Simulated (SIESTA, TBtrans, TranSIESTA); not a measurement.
# Transport through Ge chain with one H atom in line, part 4 of 4

Wanted: T(E) and the current-voltage curve of Ge chain with one H atom in line. The current runs along the third cell vector; the first and last atoms are layers of the leads.

SIESTA 5.4.2, TranSIESTA 5.4.2 and TBtrans 5.4.2; PBEsol, numerical atomic orbitals (DZP), PseudoDojo norm-conserving files converted to PSML; Green functions with half-infinite leads (the session's first sound run).

So far, transmission at the Fermi level: step 4 (T(E) at 0 V) 2.83; step 6 (bias -0.3 V) 2.82; step 8 (bias -0.6 V) 2.79.

### Step 10. The series together (continued)

The runs together. Table of potential energy less that at 0 V by z:

| z (Å) | -0.9 (eV) | -0.6 (eV) | -0.3 (eV) |
| --- | --- | --- | --- |
| 0 | -0.450 | -0.300 | -0.150 |
| 1 | -0.433 | -0.289 | -0.144 |
| 2 | -0.417 | -0.278 | -0.139 |
| 3 | -0.402 | -0.268 | -0.134 |
| 4 | -0.390 | -0.259 | -0.129 |
| 5 | -0.383 | -0.253 | -0.126 |
| 6 | -0.383 | -0.252 | -0.126 |
| 7 | -0.401 | -0.265 | -0.132 |
| 8 | -0.467 | -0.310 | -0.156 |
| 9 | -0.477 | -0.314 | -0.155 |
| 10 | -0.184 | -0.104 | -0.0454 |
| 11 | -0.0894 | -0.0368 | -0.0109 |
| 12 | -0.154 | -0.0794 | -0.0327 |
| 13 | -0.197 | -0.106 | -0.0443 |
| 14 | -0.125 | -0.0630 | -0.0207 |
| 15 | 0.0176 | 0.0152 | 0.0136 |
| 16 | 0.123 | 0.0723 | 0.0360 |
| 17 | 0.0610 | 0.0387 | 0.0201 |
| 18 | -0.0562 | -0.0195 | -0.00252 |
| 19 | 0.144 | 0.118 | 0.0685 |
| 20 | 0.471 | 0.322 | 0.165 |
| 21 | 0.415 | 0.281 | 0.143 |
| 22 | 0.362 | 0.246 | 0.126 |
| 23 | 0.356 | 0.242 | 0.123 |
| 24 | 0.367 | 0.248 | 0.126 |
| 25 | 0.384 | 0.258 | 0.130 |
| 26 | 0.403 | 0.270 | 0.136 |
| 27 | 0.422 | 0.282 | 0.141 |
| 28 | 0.441 | 0.294 | 0.147 |

### Step 11. Transmission and current under bias, bias -0.9 V

This step: PBEsol, numerical atomic orbitals (DZP), PseudoDojo norm-conserving files converted to PSML; open system by non-equilibrium Green functions (TBtrans 5.4.2).

The input, TBT.fdf:

```
TS.Voltage -0.9 eV
%block TBT.k
  1 0 0 0.0
  0 1 0 0.0
  0 0 1 0.0
%endblock TBT.k
%block TBT.Contour.line
  from -2.0125 eV to 2.0125 eV
  delta 0.025 eV
  method mid-rule
%endblock TBT.Contour.line
TBT.T.Bulk true
TBT.DOS.Gf true
TBT.T.Eig 3
TBT.Elecs.Eta 0.0001 eV
TBT.DOS.A true
TBT.Current.Orb true
%include DEV.fdf
```

On the command line:

```bash
$ OMP_NUM_THREADS=1 mpirun -n 2 tbtrans TBT.fdf > main.tbt-0.9.out
```

What it wrote:

```text
[set-up: chosen lines alone; mixer, timer, moment and ruler lines and repeats of a warning are left out throughout]
                           *  WELCOME TO TBtrans  *
reinit: Reading from file TBT.fdf
reinit: System Label: DEV
tbt: Number of transport k-points = 1
tbt: Electronic temperature (reference)             =  300.0000 K
tbt: Voltage                                        =   -0.9000 Volts
tbt:           >> Electrodes <<
tbt: >> Left
tbt:   Chemical shift                               =   -0.450000 eV
tbt:   Electronic temperature                       =  300.000000 K
[...]
tbt:   Chemical shift                               =    0.450000 eV
tbt:   Electronic temperature                       =  300.000000 K
tbt:   Electrode self-energy imaginary Eta          =  0.1000E-03 eV
ts:              >> TBtrans contour <<
 Left principal cell is perfect!
 Right principal cell is perfect!
Region (5): [A]-device
  [ 5 -- 9 ]
  [ 1 -- 4 ]
  [ 5 -- 8 ]
  [ 10 -- 13 ]
  [ 6 -- 9 ]
Region (2): [TRI] device region
tbt: [memory] sum of electrode and sparse: 1.138 MB
tbt: Estimated file size of DEV.TBT.nc: 3.411 MB
[...]
Currents (ensure entire Fermi function window):
Left -> Right, V [V] / I [A]: -.900000     V / -.945792E-04 A
Left -> Right, V [V] / P [W]: -.900000     V / -.423551E-04 W
```

The job ended after 4.3 s (2 MPI ranks of Arm Neoverse V1, shared host; peak memory 0.19 GiB).

One spin; bias -0.9 V. Transmission against energy, zero at the mean Fermi level:

energy (eV), transmission and a bar from the least value:
```
   -2.000       1.00 
   -1.800       1.00 
   -1.600       1.00 
   -1.400       1.00 
   -1.200       1.00 
   -1.000       0.99 
   -0.800       1.00 
   -0.600       2.61 ############################
   -0.400       2.74 ##############################
   -0.325       2.75 ##############################
   -0.200       2.74 ##############################
    0.000       2.71 #############################
    0.200       2.69 #############################
    0.400       2.68 #############################
    0.600       2.68 #############################
    0.800       2.69 #############################
    1.000       2.69 #############################
    1.200       2.69 #############################
    1.400       2.68 #############################
    1.600       2.66 #############################
    1.800       2.64 ############################
    2.000       2.61 ############################
```

The current is -189 μA for both spins, so I/V is 2.71 G0. TBtrans prints one spin, half of that.

### Step 12. Side by side

The series side by side:

| bias (V) | current (A, both spins) |
| --- | --- |
| -0.9 | -1.89e-4 |
| -0.6 | -1.30e-4 |
| -0.3 | -6.56e-5 |

The runs together. Table of transmission by energy, zero at the mean Fermi level:

| energy (eV) | -0.9 | -0.6 | -0.3 |
| --- | --- | --- | --- |
| -2.000 | 0.998 | 1.000 | 1.000 |
| -1.800 | 0.999 | 0.999 | 0.999 |
| -1.600 | 0.998 | 0.998 | 0.998 |
| -1.400 | 0.997 | 0.997 | 0.997 |
| -1.200 | 0.996 | 0.996 | 0.995 |
| -1.000 | 0.995 | 0.995 | 2.07 |
| -0.800 | 0.997 | 2.78 | 2.81 |
| -0.600 | 2.61 | 2.79 | 2.83 |
| -0.400 | 2.74 | 2.82 | 2.85 |
| -0.375 | 2.74 | 2.82 | 2.85 |
| -0.350 | 2.75 | 2.82 | 2.85 |
| -0.325 | 2.75 | 2.82 | 2.85 |
| -0.200 | 2.74 | 2.81 | 2.84 |
| 0.000 | 2.71 | 2.79 | 2.82 |
| 0.200 | 2.69 | 2.76 | 2.80 |
| 0.400 | 2.68 | 2.74 | 2.77 |
| 0.600 | 2.68 | 2.72 | 2.74 |
| 0.800 | 2.69 | 2.71 | 2.72 |
| 1.000 | 2.69 | 2.70 | 2.70 |
| 1.200 | 2.69 | 2.68 | 2.68 |
| 1.400 | 2.68 | 2.66 | 2.65 |
| 1.600 | 2.66 | 2.64 | 2.63 |
| 1.800 | 2.64 | 2.62 | 2.61 |
| 2.000 | 2.61 | 2.60 | 2.59 |

### Step 13. The I-V curve

This step: PBEsol, numerical atomic orbitals (DZP), PseudoDojo norm-conserving files converted to PSML; open system by non-equilibrium Green functions (SIESTA post-processed).

The currents of all voltages are gathered, beside the estimate that a fixed zero-bias T(E) would give.

Current through one cell, both spins against bias:

| bias (V) | self-consistent (μA) | from the zero-bias transmission (μA) |
| --- | --- | --- |
| 0.000 | 0 | 0 |
| -0.300 | -65.6 | -65.8 |
| -0.600 | -130 | -131 |
| -0.900 | -189 | -197 |

### Step 14. Summary of results

```json
{
  "conductance, first run": "2.83 G₀",
  "current at -0.9 V, first run": "-189 μA"
}
```

What this shows: The junction conducts 2.83 G0 at zero bias and carries -189 μA at -0.9 V. The junction passes 94 % of what the lead's channels allow, close to ballistic. At -0.9 V the self-consistent current is 0.96 times what the zero-bias transmission gives. The geometry stands as built, unrelaxed; at zero bias the first case bears forces up to 4.8 eV/Å on atoms away from the electrode layers. The leads are evenly spaced chains of single atoms, an idealisation: real ones can dimerise or buckle, and some carry moments.

[Logs are printed without paths, hosts, clocks, repeated set-up lines and the standing remarks that a program may print on its own settings, such as how far it seeks lower states.]

[Hosts, paths, dates, database ids (printed as entryN), source tags and the programs' standing remarks are cut or masked in the printed files.]

[The hand estimate by Mott's formula is printed only where it lies within 25 % of the full integral.]
